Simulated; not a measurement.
# How many bands does the GW gap of SnS2 (2H monolayer) need?, part 2 of 2

Aim: see how the G0W0 gap of SnS2 (2H monolayer) on PBE moves with empty bands and screening cutoff, and what each rung costs.

G0W0 on PBE, plane waves, PAW; PAW set soft_1. Known limits of the many-body steps: not at the basis limit; coarse mesh for a sheet; no spin-orbit coupling.

So far. Step 4 (651 empty bands, screening to 90 eV): Against the run with 6×6×1 mesh, 302 empty bands, screening to 54 eV, PAW set soft_1 files, the gap moves by +0.03 eV.

### Step 5. Changing the k mesh: 3×3×1 mesh, 302 empty bands, screening to 54 eV, PAW set soft_1 files

Only the mesh changes. It samples the long-range screening, which converges on its own terms. Bands and cutoff differ from the step before, so it is read against an earlier run that matches them.

Input file input.yaml:

```yaml
crystal:
  lattice:
    - [3.614401902, 0.0, 0.0]
    - [-1.807200951, 3.1301638666, 0.0]
    - [0.0, 0.0, 29.7]
  atoms:
    - { symbol: Sn, position: [0.3333333333, 0.6666666667, 0.5] }
    - { symbol: S, position: [0.6666666667, 0.3333333333, 0.5544052191] }
    - { symbol: S, position: [0.6666666667, 0.3333333333, 0.4455947809] }
  periodic: [true, true, false]
kpoints:
  mp_grid: { grid: [3, 3, 1] }
hamiltonian:
  xc: pbe
  pseudopotentials: { kind: paw, paw: { folder: soft_1 } }
scf:
  occupations: { method: fixed }
gw:
  n_empty_bands: 302
  ecut_chi: 54.0
  qp_bands: [v2, c2]
  qp_kpoints: band_edges
  screening: { model: contour_deformation }
```

On the command line:

```bash
$ dft run input.yaml --threads 4 --pin off --max-ram 17510MiB --backend cpu --events-out ev --progress --plain --runs-dir out
```

Numbers of over 12 decimals in the logs are rounded to 6 here.

The log of the run:

```text
[...]
Crystal: 3 atoms, lattice volume = 336.016 Å³
Basis set: ecut = 420 eV, 6435 PW (Γ)
Bands: 17, of which v1, the nominal top of the filled ones, is band 13 counted from 1 (12 counted from 0)
Symmetry: 12 space group operations
[...]
k-points: 3 of 9 (time reversal used)
[...]
1    14     -5.0426   -10.8898    -3.2333   -14.7176  0.7155    -4.4341    -4.4481  root
     1    15     -3.1624    -7.9033    -3.9144   -12.2035  0.7232    -2.7701    -2.7766  root
     2    12     -8.4932   -16.8463     2.7699   -13.8813  0.6268    -8.6914    -8.6883  root
     2    13     -6.5036   -17.8887     2.4498   -15.2311  0.6877    -6.7132    -6.7115  root
     2    14     -4.7413   -11.3143    -3.1151   -15.0509  0.7109    -4.1035    -4.1198  root
     2    15     -3.4237    -8.1422    -3.7172   -12.2688  0.7156    -3.0068    -3.0143  root
[key lines of the parts left out:]
SCF converged after 9 iterations
Free energy (F): -7828.295320 eV
Fermi energy:    -6.329360 eV
```

It took 30 s on 4 threads of Arm Neoverse V1, shared host; peak memory 2 GiB; 1.8 min of CPU time.

Numbers from this step:

| Property | Result |
| --- | --- |
| bands summed | 315 |
| plane waves in the screening matrix | 299 |
| G0W0 gap on the mesh | 1.742 eV |
| k of the valence top | 0, 0, 0 |
| k of the conduction bottom | 0, 0, 0 |
| starting gap on the mesh | 1.038 eV |
| least direct G0W0 gap on the computed points | 1.742 eV |

Against the run with 6×6×1 mesh, 302 empty bands, screening to 54 eV, PAW set soft_1 files, the gap moves by −0.19 eV, while the start moved by +0.26 eV. A band edge is found at another k point on this mesh.

### Step 6. Changing the k mesh: 9×9×1 mesh, 302 empty bands, screening to 54 eV, PAW set soft_1 files

input.yaml, as its differences from that of step 5:

```diff
@@ -11,3 +11,3 @@
 kpoints:
-  mp_grid: { grid: [3, 3, 1] }
+  mp_grid: { grid: [9, 9, 1] }
 hamiltonian:
```

The log of the run:

```text
[...]
Crystal: 3 atoms, lattice volume = 336.016 Å³
Basis set: ecut = 420 eV, 6435 PW (Γ)
Bands: 17, of which v1, the nominal top of the filled ones, is band 13 counted from 1 (12 counted from 0)
Symmetry: 12 space group operations
[...]
k-points: 12 of 81 (time reversal used)
[...]
1    15     -1.9406    -7.9175    -3.9646   -12.6925  0.7544    -1.1162    -1.1302  root
[...]
11    12     -8.5775   -17.0077     2.5954   -13.9013  0.6702    -9.0970    -9.0885  root
    11    13     -6.5755   -18.0749     2.3008   -15.2628  0.7159    -7.0949    -7.0868  root
    11    14     -4.8060   -11.1755    -2.9327   -15.0688  0.7399    -3.8184    -3.8454  root
    11    15     -3.4667    -8.0316    -3.4877   -12.2743  0.7462    -2.6927    -2.7117  root
[key lines of the parts left out:]
SCF converged after 8 iterations
Free energy (F): -7828.700773 eV
Fermi energy:    -6.425846 eV
```

The job ended after 6.4 min (4 threads; peak memory 2.6 GiB; 25 min of CPU time).

This step gave:

```
bands summed                                 : 315
plane waves in the screening matrix          : 299
G0W0 gap on the mesh                         : 2.088 eV
k of the valence top                         : 0, 0, 0
k of the conduction bottom                   : 0, 0.4444, 0
starting gap on the mesh                     : 0.8530 eV
least direct G0W0 gap on the computed points : 2.268 eV
```

Against the run with 3×3×1 mesh, 302 empty bands, screening to 54 eV, PAW set soft_1 files, the gap moves by +0.35 eV, while the start moved by −0.18 eV. A band edge is found at another k point on this mesh.

### Step 7. The runs together

Times are wall times on 4 threads of Arm Neoverse V1, shared host, good to a factor of about two.

```csv
mesh,files,frequency,bands summed,cutoff (eV),start (eV),G0W0 (eV),time,host memory (GiB)
6×6×1,PAW set soft_1,contour deformation,120,27,0.779,1.941,25 s,1.0
6×6×1,PAW set soft_1,contour deformation,315,54,0.779,1.931,2 min,2.7
6×6×1,PAW set soft_1,contour deformation,664,90,0.779,1.963,10 min,7.5
3×3×1,PAW set soft_1,contour deformation,315,54,1.038,1.742,30 s,2.0
9×9×1,PAW set soft_1,contour deformation,315,54,0.853,2.088,6.4 min,2.6
```

The parts of the quasiparticle energy at the two band edges (eV; QP = start + Σx + Σc − Vxc):

```csv
run,edge,start,Σx,Σc,Vxc,Z,QP
120 bands,valence top,-6.42,-17.99,2.16,-15.78,0.72,-6.47
120 bands,conduction bottom,-5.64,-10.86,-2.36,-14.32,0.75,-4.53
315 bands,valence top,-6.42,-17.99,1.87,-15.78,0.71,-6.76
315 bands,conduction bottom,-5.64,-10.86,-2.65,-14.32,0.74,-4.83
664 bands,valence top,-6.42,-17.99,1.63,-15.78,0.71,-7.00
664 bands,conduction bottom,-5.64,-10.86,-2.86,-14.32,0.74,-5.04
```

### Step 8. What came out

| Item | Value |
| --- | --- |
| 120 bands, 27 eV | 1.941 eV |
| 315 bands, 54 eV | 1.931 eV |
| 664 bands, 90 eV | 1.963 eV |
| mesh and start | 6×6×1, PBE |

In words: From 120 to 664 bands the gap moves by +0.02 eV while the time grows 25-fold. Σc changes by −0.53 eV at the valence top and −0.51 eV at the conduction bottom, so the levels themselves move more than the gap between them. The gap turns back along the series, so no limit is drawn from it. On the 3×3×1 mesh in place of 6×6×1 the gap differs by −0.19 eV, of which +0.26 eV is already in the start. On the 9×9×1 mesh in place of 6×6×1 the gap differs by +0.16 eV, of which +0.07 eV is already in the start. The mesh in the plane is coarse for a sheet; gap and any exciton binding can still move on denser ones. The many-body steps are scalar-relativistic: spin-orbit coupling is not in them.

[Paths, hosts, dates, memory and timing lines, banners, echoed tables and standing remarks are left out of the program output.]

[Logs are printed without paths, hosts, clocks, repeated set-up lines and the standing remarks that a program may print on its own settings, such as how far it seeks lower states.]

[Runs of the session that timed out or met a known fault of the program may be left out.]

[Cells called generated may have been cut or substituted from an entry of the Crystallography Open Database or the Materials Project.]

[Hosts, paths, dates, database ids (printed as entryN), source tags and the programs' standing remarks are cut or masked in the printed files.]
